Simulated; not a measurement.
Records of electronic-structure calculations.

### A hypothetical structure for Ni3SnAs

The structure is cubic, space group Pm-3m (No. 221). The conventional cell has a = 4.336 Å, b = 4.336 Å, c = 4.336 Å, α = 90.00°, β = 90.00°, γ = 90.00°. Sn has 12 Ni at 3.07 Å nearest. Nearest to As lie 6 Ni at 2.17 Å. Nearest to Ni lie 2 As at 2.17 Å and 8 Ni at 3.07 Å and 4 Sn at 3.07 Å. Farther neighbours are not listed.

```xyz
5
Lattice="4.3364 0.0000 0.0000 0.0000 4.3364 0.0000 0.0000 0.0000 4.3364" Properties=species:S:1:pos:R:3 pbc="T T T"
Sn    0.0000    0.0000    0.0000
As    2.1682    2.1682    2.1682
Ni    2.1682    2.1682    0.0000
Ni    2.1682    0.0000    2.1682
Ni    0.0000    2.1682    2.1682
```

```yaml
method: DFT, PBEsol, plane-wave PAW, files of the set soft_1, scalar-relativistic, ferromagnetic start, cell and ions relaxed at zero pressure; PAW set soft_1
program: unnamed code
settings: cutoff 420 eV, 6×6×6 k-mesh, Fermi-Dirac occupations, smearing width 0.05 eV, collinear spin, PAW set soft 1, starting moments 0 0 1 1 1 μB
cost: 1 run, 14 s in all on 4 threads of Arm Neoverse V2, shared host (the runs of this entry)
notes: The program’s warnings: seeded moment not kept.
space_group_relaxed: Pm-3m
conventional_cell: a = 4.336, b = 4.336, c = 4.336 Å; α = 90.0°, β = 90.0°, γ = 90.0°
volume_per_atom: 16.31 Å³ (guess 15.34)
total_moment: 0.00 μB in the cell of 5 atoms
```

Ni3SnAs relaxes to Pm-3m with a = 4.336, b = 4.336 and c = 4.336 Å. The guessed volume was 6 % too small.

## A hypothetical structure for LuCo3N

Symmetry: Pm-3m, No. 221, cubic system. Conventional cell: a = 3.846 Å, b = 3.846 Å, c = 3.846 Å, α = 90.00°, β = 90.00°, γ = 90.00°. Nearest to Lu lie 12 Co at 2.72 Å and 8 N at 3.33 Å. Nearest to Co lie 2 N at 1.92 Å. Nearest to N lie 6 Co at 1.92 Å and 8 Lu at 3.33 Å. Farther neighbours and most contacts between anions are not listed.

```yaml
method: DFT, PBEsol, plane-wave PAW, files of the set soft_1, scalar-relativistic, ferromagnetic start, cell and ions relaxed at zero pressure; PAW set soft_1
program: unnamed code
settings: cutoff 420 eV, 7×7×7 k-mesh, Fermi-Dirac occupations, smearing width 0.05 eV, collinear spin, PAW set soft 1, starting moments 0 2 2 2 0 μB
cost: 1 run, 21 s in all on 4 threads of Arm Neoverse V2, shared host (the runs of this entry)
notes: The run is spin-polarised, with a total moment of 2.79 μB a cell (absolute 3.53). Spin-orbit coupling is left out, which can matter for elements this heavy.
space_group_relaxed: Pm-3m
conventional_cell: a = 3.846, b = 3.846, c = 3.846 Å; α = 90.0°, β = 90.0°, γ = 90.0°
volume_per_atom: 11.38 Å³ (guess 12.68)
total_moment: 2.79 μB in the cell of 5 atoms
```

LuCo3N relaxes to Pm-3m with a = 3.846, b = 3.846 and c = 3.846 Å. The guessed volume was 11 % too large.

[Logs are printed without paths, hosts, clocks, repeated set-up lines and the standing remarks that a program may print on its own settings, such as how far it seeks lower states.]

[Hosts, paths, dates, database ids (printed as entryN), source tags and the programs' standing remarks are cut or masked in the printed files.]
